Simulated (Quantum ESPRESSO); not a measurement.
# Grüneisen parameters and expansion of CdSe (F-43m), part 2 of 7

Which modes of CdSe drive its thermal expansion? The starting cell is a computed one from a database.

Quantum ESPRESSO 7.5; DFT LDA, scalar-relativistic, plane waves, GBRV ultrasoft pseudopotentials.

So far. Step 2 (Probe on a coarse mesh): The start is under -3.3 GPa at this level and looks like an insulator or semiconductor on this mesh.

**3. Finding the static equilibrium**

Phonons are second derivatives about a minimum, so cell and atoms are relaxed first, inside the symmetry of the start.

Input file relax.in:

```
&control
   calculation = 'vc-relax'
   prefix = 'x'
   outdir = './tmp'
   pseudo_dir = './pseudo'
   tprnfor = .true.
   tstress = .true.
   forc_conv_thr = 2.0d-05
   etot_conv_thr = 1.0d-07
   nstep = 40
/
&system
   ibrav = 0
   nat = 2
   ntyp = 2
   ecutwfc = 40.0
   ecutrho = 240.0
   occupations = 'smearing'
   smearing = 'gaussian'
   degauss = 0.002
/
&electrons
   conv_thr = 1.0d-11
   mixing_beta = 0.7
   electron_maxstep = 100
/
&ions
/
&cell
   press_conv_thr = 0.1
/
ATOMIC_SPECIES
 Cd    112.4140  Cd.upf
 Se     78.9710  Se.upf
CELL_PARAMETERS angstrom
     0.000000000    3.070271199    3.070271199
     3.070271199    0.000000000    3.070271199
     3.070271199    3.070271199    0.000000000
ATOMIC_POSITIONS crystal
 Cd     0.000000000   0.000000000   0.000000000
 Se     0.750000000   0.750000000   0.750000000
K_POINTS automatic
 10 10 10 0 0 0
```

Started as:

```
> OMP_NUM_THREADS=1 mpirun -n 8 pw.x -nk 8 -in relax.in > relax.out
```

Output:

```text
[banner, memory and clock lines left out]
Program PWSCF v.7.5

     Message from routine setup:
     using ibrav=0 with symmetry is DISCOURAGED, use correct ibrav instead

     G-vector sticks info

     bravais-lattice index     =            0
     lattice parameter (alat)  =       8.2052  a.u.
     unit-cell volume          =     390.6221 (a.u.)^3
     number of atoms/cell      =            2
     number of atomic types    =            2
     number of electrons       =        18.00
     number of Kohn-Sham states=           13
     kinetic-energy cutoff     =      40.0000  Ry
     charge density cutoff     =     240.0000  Ry
     scf convergence threshold =      1.0E-11
     mixing beta               =       0.7000
     number of iterations used =            8  plain     mixing
     energy convergence thresh.=      1.0E-07
     force convergence thresh. =      2.0E-05
     press convergence thresh. =      1.0E-01
     Exchange-correlation= SLA  PZ   NOGX NOGC
                           (   1   1   0   0   0   0   0)
     nstep                     =           40

     celldm(1)=   8.205227  celldm(2)=   0.000000  celldm(3)=   0.000000
     celldm(4)=   0.000000  celldm(5)=   0.000000  celldm(6)=   0.000000

     crystal axes: (cart. coord. in units of alat)
               a(1) = (   0.000000   0.707107   0.707107 )
               a(2) = (   0.707107   0.000000   0.707107 )
               a(3) = (   0.707107   0.707107   0.000000 )

     reciprocal axes: (cart. coord. in units 2 pi/alat)
               b(1) = ( -0.707107  0.707107  0.707107 )
               b(2) = (  0.707107 -0.707107  0.707107 )
               b(3) = (  0.707107  0.707107 -0.707107 )

     PseudoPot. # 1 for Cd read from file:
     ./pseudo/Cd.upf
     Pseudo is Ultrasoft + core correction, Zval = 12.0
     Using radial grid of  889 points,  6 beta functions with:
                l(1) =   0
                l(2) =   0
                l(3) =   1
                l(4) =   1
                l(5) =   2
                l(6) =   2
     Q(r) pseudized with  6 coefficients,  rinner =    1.000   1.000   1.000
                                                       1.000   1.000

     PseudoPot. # 2 for Se read from file:
     ./pseudo/Se.upf
     Pseudo is Ultrasoft + core correction, Zval =  6.0
     Using radial grid of  877 points,  6 beta functions with:
                l(1) =   0
                l(2) =   0
                l(3) =   1
                l(4) =   1
                l(5) =   2
                l(6) =   2
     Q(r) pseudized with  8 coefficients,  rinner =    1.300   1.300   1.300
                                                       1.300   1.300

     atomic species   valence    mass     pseudopotential
     Cd               12.00   112.41400     Cd( 1.00)
     Se                6.00    78.97100     Se( 1.00)

     24 Sym. Ops. (no inversion) found

   Cartesian axes

     site n.     atom                  positions (alat units)
         1        Cd     tau(   1) = (   0.0000000   0.0000000   0.0000000  )
         2        Se     tau(   2) = (   1.0606602   1.0606602   1.0606602  )

     number of k points=    47  Gaussian smearing, width (Ry)=  0.0020
                       cart. coord. in units 2pi/alat
        k(    1) = (   0.0000000   0.0000000   0.0000000), wk =   0.0020000
        k(    2) = (   0.0707107   0.0707107  -0.0707107), wk =   0.0160000
        k(    3) = (   0.1414214   0.1414214  -0.1414214), wk =   0.0160000
        k(    4) = (   0.2121320   0.2121320  -0.2121320), wk =   0.0160000
        k(    5) = (   0.2828427   0.2828427  -0.2828427), wk =   0.0160000
        k(    6) = (  -0.3535534  -0.3535534   0.3535534), wk =   0.0080000
        k(    7) = (   0.1414214  -0.0000000   0.0000000), wk =   0.0120000
        k(    8) = (   0.2121320   0.0707107  -0.0707107), wk =   0.0480000
        k(    9) = (   0.2828427   0.1414214  -0.1414214), wk =   0.0480000
        k(   10) = (   0.3535534   0.2121320  -0.2121320), wk =   0.0480000
        k(   11) = (  -0.2828427  -0.4242641   0.4242641), wk =   0.0480000
        k(   12) = (  -0.2121320  -0.3535534   0.3535534), wk =   0.0480000
        k(   13) = (  -0.1414214  -0.2828427   0.2828427), wk =   0.0480000
        k(   14) = (  -0.0707107  -0.2121320   0.2121320), wk =   0.0480000
        k(   15) = (   0.0000000  -0.1414214   0.1414214), wk =   0.0240000
        k(   16) = (   0.2828427  -0.0000000   0.0000000), wk =   0.0120000
[...]
Dense  grid:    24357 G-vectors     FFT dimensions: (  45,  45,  45)

     Smooth grid:    13371 G-vectors     FFT dimensions: (  36,  36,  36)

     Check: negative core charge=   -0.000001

     Initial potential from superposition of free atoms

     starting charge      17.4999, renormalised to      18.0000

     negative rho (up, down):  2.114E-02 0.000E+00
     Starting wfcs are   13 randomized atomic wfcs

     per-process dynamical memory:    34.3 Mb

     Self-consistent Calculation

     iteration #  1     ecut=    40.00 Ry     beta= 0.70
     Davidson diagonalization with overlap
     ethr =  1.00E-02,  avg # of iterations =  3.6

     Threshold (ethr) on eigenvalues was too large:
     Diagonalizing with lowered threshold

     Davidson diagonalization with overlap
     ethr =  4.90E-04,  avg # of iterations =  1.9

     negative rho (up, down):  2.034E-02 0.000E+00

     total energy              =    -157.74548007 Ry
     estimated scf accuracy    <       0.08753213 Ry

     iteration #  2     ecut=    40.00 Ry     beta= 0.70
     Davidson diagonalization with overlap
     ethr =  4.86E-04,  avg # of iterations =  2.0

     negative rho (up, down):  2.091E-02 0.000E+00

     total energy              =    -157.77390634 Ry
     estimated scf accuracy    <       0.04793802 Ry

     iteration #  3     ecut=    40.00 Ry     beta= 0.70
     Davidson diagonalization with overlap
     ethr =  2.66E-04,  avg # of iterations =  2.1

     negative rho (up, down):  2.104E-02 0.000E+00

     total energy              =    -157.78377399 Ry
     estimated scf accuracy    <       0.00046796 Ry

     iteration #  4     ecut=    40.00 Ry     beta= 0.70
     Davidson diagonalization with overlap
     ethr =  2.60E-06,  avg # of iterations =  5.5

     negative rho (up, down):  2.106E-02 0.000E+00

     total energy              =    -157.78396688 Ry
     estimated scf accuracy    <       0.00011340 Ry

     iteration #  5     ecut=    40.00 Ry     beta= 0.70
     Davidson diagonalization with overlap
     ethr =  6.30E-07,  avg # of iterations =  3.0

     negative rho (up, down):  2.108E-02 0.000E+00

[...]
2        Se     tau(   2) = (   1.0389791   1.0389791   1.0389791  )

     number of k points=    47  Gaussian smearing, width (Ry)=  0.0020
                       cart. coord. in units 2pi/alat
[...]
k(   40) = (  -0.0000000  -0.2887450   0.4331175), wk =   0.0480000
        k(   41) = (  -0.1443725  -0.5774900   0.7218625), wk =   0.0480000
        k(   42) = (  -0.0721862  -0.5053037   0.6496762), wk =   0.0960000
        k(   43) = (  -0.0000000  -0.4331175   0.5774900), wk =   0.0480000
        k(   44) = (  -0.7218625   0.1443725   0.0000000), wk =   0.0240000
        k(   45) = (  -0.1443725  -0.4331175   0.7218625), wk =   0.0480000
        k(   46) = (  -0.0721862  -0.3609312   0.6496762), wk =   0.0480000
        k(   47) = (  -0.7218625   0.2887450   0.0000000), wk =   0.0240000

     Dense  grid:    23049 G-vectors     FFT dimensions: (  40,  40,  40)

     Smooth grid:    12507 G-vectors     FFT dimensions: (  36,  36,  36)

     Check: negative core charge=   -0.000001

     Initial potential from superposition of free atoms

     starting charge      17.4999, renormalised to      18.0000

[...]
Starting wfcs are   13 randomized atomic wfcs

     per-process dynamical memory:    31.7 Mb

     Self-consistent Calculation

[...]
total energy              =    -157.78648317 Ry
[...]
iteration #  7     ecut=    40.00 Ry     beta= 0.70
     Davidson diagonalization with overlap
     ethr =  2.45E-09,  avg # of iterations =  5.9

[...]
total energy              =    -157.78648382 Ry
     estimated scf accuracy    <       0.00000042 Ry

     iteration #  8     ecut=    40.00 Ry     beta= 0.70
     Davidson diagonalization with overlap
     ethr =  2.33E-09,  avg # of iterations =  1.0

[...]
total energy              =    -157.78648371 Ry
     estimated scf accuracy    <       0.00000018 Ry

     iteration #  9     ecut=    40.00 Ry     beta= 0.70
     Davidson diagonalization with overlap
     ethr =  9.91E-10,  avg # of iterations =  2.0

     negative rho (up, down):  2.192E-02 0.000E+00

     total energy              =    -157.78648377 Ry
     estimated scf accuracy    <          8.8E-09 Ry

     iteration # 10     ecut=    40.00 Ry     beta= 0.70
     Davidson diagonalization with overlap
     ethr =  4.89E-11,  avg # of iterations =  4.0

     negative rho (up, down):  2.192E-02 0.000E+00

     total energy              =    -157.78648377 Ry
     estimated scf accuracy    <          7.7E-10 Ry

     iteration # 11     ecut=    40.00 Ry     beta= 0.70
     Davidson diagonalization with overlap
     ethr =  4.27E-12,  avg # of iterations =  4.5

     negative rho (up, down):  2.192E-02 0.000E+00

     total energy              =    -157.78648377 Ry
     estimated scf accuracy    <          8.5E-11 Ry

     iteration # 12     ecut=    40.00 Ry     beta= 0.70
     Davidson diagonalization with overlap
     ethr =  4.74E-13,  avg # of iterations =  4.0

     negative rho (up, down):  2.192E-02 0.000E+00

     total energy              =    -157.78648377 Ry
     estimated scf accuracy    <          2.5E-11 Ry

     iteration # 13     ecut=    40.00 Ry     beta= 0.70
     Davidson diagonalization with overlap
     ethr =  1.38E-13,  avg # of iterations =  2.3

     negative rho (up, down):  2.192E-02 0.000E+00

     total energy              =    -157.78648377 Ry
     estimated scf accuracy    <          5.1E-13 Ry

     iteration # 14     ecut=    40.00 Ry     beta= 0.70
     Davidson diagonalization with overlap
     ethr =  1.00E-13,  avg # of iterations =  1.0

     negative rho (up, down):  2.192E-02 0.000E+00

     End of self-consistent calculation

          k = 0.0000 0.0000 0.0000 (  1471 PWs)   bands (ev):

[...]
k = 0.0000-0.1444 0.1444 (  1550 PWs)   bands (ev):

[...]
k = 0.2887 0.0000-0.0000 (  1559 PWs)   bands (ev):

[...]
k = 0.3609 0.0722-0.0722 (  1568 PWs)   bands (ev):

[...]
k = 0.4331 0.1444-0.1444 (  1573 PWs)   bands (ev):

[...]
k = 0.0000-0.2887 0.2887 (  1558 PWs)   bands (ev):

[...]
k = 0.4331 0.0000-0.0000 (  1572 PWs)   bands (ev):

[...]
k = 0.5053 0.0722-0.0722 (  1571 PWs)   bands (ev):

[...]
k = 0.5775 0.0000-0.0000 (  1584 PWs)   bands (ev):

[...]
k = 0.0000-0.5775 0.5775 (  1596 PWs)   bands (ev):

[...]
k = 0.2887 0.1444 0.0000 (  1562 PWs)   bands (ev):

[...]
k = 0.3609 0.2166-0.0722 (  1569 PWs)   bands (ev):

[...]
k = 0.4331 0.1444-0.0000 (  1567 PWs)   bands (ev):

[...]
k =-0.1444-0.4331 0.5775 (  1565 PWs)   bands (ev):

[...]
k =-0.0722-0.3609 0.5053 (  1567 PWs)   bands (ev):

[...]
k =-0.0000-0.2887 0.4331 (  1568 PWs)   bands (ev):

    -7.0476  -2.4710  -2.4627  -2.2513  -2.1805  -1.9741   1.5611   3.1944
     4.3417   9.3272  10.7242  11.3304  13.1916

          k =-0.1444-0.5775 0.7219 (  1573 PWs)   bands (ev):

    -6.9717  -2.4198  -2.3826  -2.3170  -2.1440  -1.8877   1.3602   3.3322
     3.5431   8.9503   9.4741  12.8945  14.7268

          k =-0.0722-0.5053 0.6497 (  1572 PWs)   bands (ev):

    -6.9376  -2.4259  -2.3774  -2.2789  -2.1584  -1.7412   1.1614   2.9239
     3.4843   9.2306  10.1061  12.7564  13.9696

          k =-0.0000-0.4331 0.5775 (  1569 PWs)   bands (ev):

    -6.9425  -2.4412  -2.3914  -2.2448  -2.1801  -1.7040   1.1497   2.6698
     3.6938   9.4576  10.7752  12.3901  13.5099

          k =-0.7219 0.1444 0.0000 (  1580 PWs)   bands (ev):

    -6.9244  -2.4155  -2.3509  -2.2994  -2.1417  -1.7619   1.1038   3.2453
     3.2595   8.8070   9.4452  13.9456  14.2432

          k =-0.1444-0.4331 0.7219 (  1562 PWs)   bands (ev):

    -6.9586  -2.4273  -2.4157  -2.2552  -2.1736  -1.7685   1.2393   2.9129
     3.5846  10.0150  10.2468  11.5827  14.0206

          k =-0.0722-0.3609 0.6497 (  1578 PWs)   bands (ev):

    -6.9377  -2.4280  -2.4011  -2.2349  -2.1891  -1.6933   1.1524   2.8028
     3.4112  10.1387  10.5671  11.7281  13.3084

          k =-0.7219 0.2887 0.0000 (  1584 PWs)   bands (ev):

    -6.9250  -2.4136  -2.3919  -2.2501  -2.1786  -1.6808   1.1493   3.0215
     3.0447  10.0439  10.2560  12.2819  13.0457

     the Fermi energy is     5.5542 ev

!    total energy              =    -157.78648377 Ry
     estimated scf accuracy    <          6.2E-14 Ry
     smearing contrib. (-TS)   =      -0.00000000 Ry
     internal energy E=F+TS    =    -157.78648377 Ry

     The total energy is F=E-TS. E is the sum of the following terms:
     one-electron contribution =     -39.93342938 Ry
     hartree contribution      =      33.21139165 Ry
     xc contribution           =     -68.30074570 Ry
     ewald contribution        =     -82.76370035 Ry

     convergence has been achieved in  14 iterations

     negative rho (up, down):  2.192E-02 0.000E+00

     Forces acting on atoms (cartesian axes, Ry/au):

     atom    1 type  1   force =    -0.00000000   -0.00000000   -0.00000000
     atom    2 type  2   force =     0.00000000    0.00000000    0.00000000

     Total force =     0.000000     Total SCF correction =     0.000000

     Computing stress (Cartesian axis) and pressure

     negative rho (up, down):  2.192E-02 0.000E+00
          total   stress  (Ry/bohr**3)                   (kbar)     P=       -1.40
  -0.00000951   0.00000000   0.00000000           -1.40        0.00        0.00
   0.00000000  -0.00000951   0.00000000            0.00       -1.40        0.00
  -0.00000000  -0.00000000  -0.00000951           -0.00       -0.00       -1.40

     XML data file, charge density, pseudopotentials, collected wavefunctions
```

It took 32 s on 8 MPI ranks of Intel Xeon at 2.70GHz, shared host.

Step by step:

| step | energy less that of the first step (eV) | largest force (eV/Å) | volume (Å³) |
| --- | --- | --- | --- |
| 1 | 0.0000 | 0.0000 | 57.88 |
| 2 | -0.0170 | 0.0000 | 56.93 |
| 3 | -0.0330 | 0.0000 | 55.52 |
| 4 | -0.0369 | 0.0000 | 54.32 |
| 5 | -0.0369 | 0.0000 | 54.41 |
| 6 | -0.0369 | 0.0000 | 54.41 |
| 7 | -0.0339 | 0.0000 | 54.41 |

| conventional cell, symmetrised | before | after | change |
| --- | --- | --- | --- |
| a (Å) | 6.141 | 6.015 | -2.0 % |
| b (Å) | 6.141 | 6.015 | -2.0 % |
| c (Å) | 6.141 | 6.015 | -2.0 % |
| volume (Å³/atom) | 28.94 | 27.20 | -6.0 % |

The relaxed structure:

```
Cd Se
1.0
     0.00000    3.00751    3.00751
     3.00751    0.00000    3.00751
     3.00751    3.00751    0.00000
Cd Se
1 1
Direct
  0.00000 0.00000 0.00000
  0.75000 0.75000 0.75000
```

Numbers from this step:

| Property | Result |
| --- | --- |
| volume per atom | 27.20 Å³ |
| pressure | -0.1400 GPa |
| gap on the k-mesh | 0.3647 eV |

After the last step pw.x solved the final cell once more on a basis chosen for it, which moves the energy without moving the atoms.

[end of part 2 of 7]

[Logs are printed without paths, hosts, clocks, repeated set-up lines and the standing remarks that a program may print on its own settings, such as how far it seeks lower states.]

[Hosts, paths, dates, database ids (printed as entryN), source tags and the programs' standing remarks are cut or masked in the printed files.]

[A step with changed settings may run another functional than the one named; its input shows which.]

[Of the runs on displaced cells, only some may be shown.]
